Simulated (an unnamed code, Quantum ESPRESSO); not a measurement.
## AlN (001), rock salt: biaxial strain and the free axis

A thin film takes the in-plane lattice of its substrate and is free along the normal. How do the free axis and the stress follow the misfit? The strained cell has c along the film normal; unstrained it is a = 2.8594 Å, b = 2.8594 Å, c = 4.0439 Å, α = 90.00°, β = 90.00°, γ = 90.00°, with 4 atoms. The symmetry of the cell is held, so distortions that would lower it, which this phase may prefer, aren't tested.

Calculated with Quantum ESPRESSO 7.5, PBEsol, PseudoDojo 0.4.1 norm-conserving potentials, cutoff 1170 eV, Fermi–Dirac smearing 0.02 eV, k-mesh 10×10×7, no spin polarisation, no spin-orbit coupling.

Relaxed positions at 0 %:

```csv
atom,x,y,z
Al,0.0000,0.0000,0.0000
Al,0.5000,0.5000,0.5000
N,0.0000,0.0000,0.5000
N,0.5000,0.5000,0.0000
```

```csv
ε∥ (%),a (Å),c (Å),ε⊥ (%),"σ (GPa, tension positive)"
−3,2.7737,4.1374,2.313,−18.50
−1,2.8308,4.0732,0.727,−5.44
0,2.8594,4.0439,0.000,0.01
1,2.8880,4.0159,−0.692,4.80
2,2.9166,3.9895,−1.345,9.01
3,2.9452,3.9644,−1.965,12.70
```

**Question.** Fit both responses and give the free strain and the stress at −2 %, a row left out above.

Least squares with y = y0 + y1 ε + y2 ε² (ε in %) gives ε⊥ = −0.001 + (−0.7124) ε + (0.0195) ε² and σ = −0.01 + (5.186) ε + (−0.323) ε² GPa. The linear terms put the ratio of free to applied strain at −0.712 and the biaxial modulus at 519 GPa.

At −2 % the free strain comes out as 1.502 %. The run itself gives 1.494 %, so the estimate misses by 0.008 %, more than the largest misfit of the fitted rows (0.004 %).

The stress comes out as −11.67 GPa. The run itself gives −11.59 GPa, so the estimate misses by 0.08 GPa; the fitted rows themselves lie up to 0.08 GPa off the law.

For a cubic crystal strained in (001), ε⊥/ε∥ = −R with R = 2C12/C11, the modulus is C11 + C12 − 2C12²/C11 = C11(1 + R/2 − R²/2), so C11 = 470 GPa and C12 = 168 GPa.

The negative ε² term means that the crystal stiffens in compression and softens in tension.

The same fit over all rows at other levels or in other programs gives the strain ratio = −0.743 with PBEsol (Quantum ESPRESSO, GBRV), −0.723 with LDA (Quantum ESPRESSO, GBRV) and −0.745 with PBEsol (unnamed code).

Measured cost of this study's runs, whether or not they are used above (AlN), on shared hosts:

| program | run | level | atoms | k-mesh | cutoff | hardware | runs | wall time |
| --- | --- | --- | --- | --- | --- | --- | --- | --- |
| unnamed code | cell relaxation | PBEsol | 2 | 12×12×12 | 600 eV | 8 threads of Arm Neoverse N1 | 1 | 2 s |
| unnamed code | cell relaxation and bands | PBEsol | 4 | 10×10×7 | 600 eV | 8 threads of Arm Neoverse N1 | 7 | 3.1 to 5.1 s each |

[Logs are printed without paths, hosts, clocks, repeated set-up lines and the standing remarks that a program may print on its own settings, such as how far it seeks lower states.]
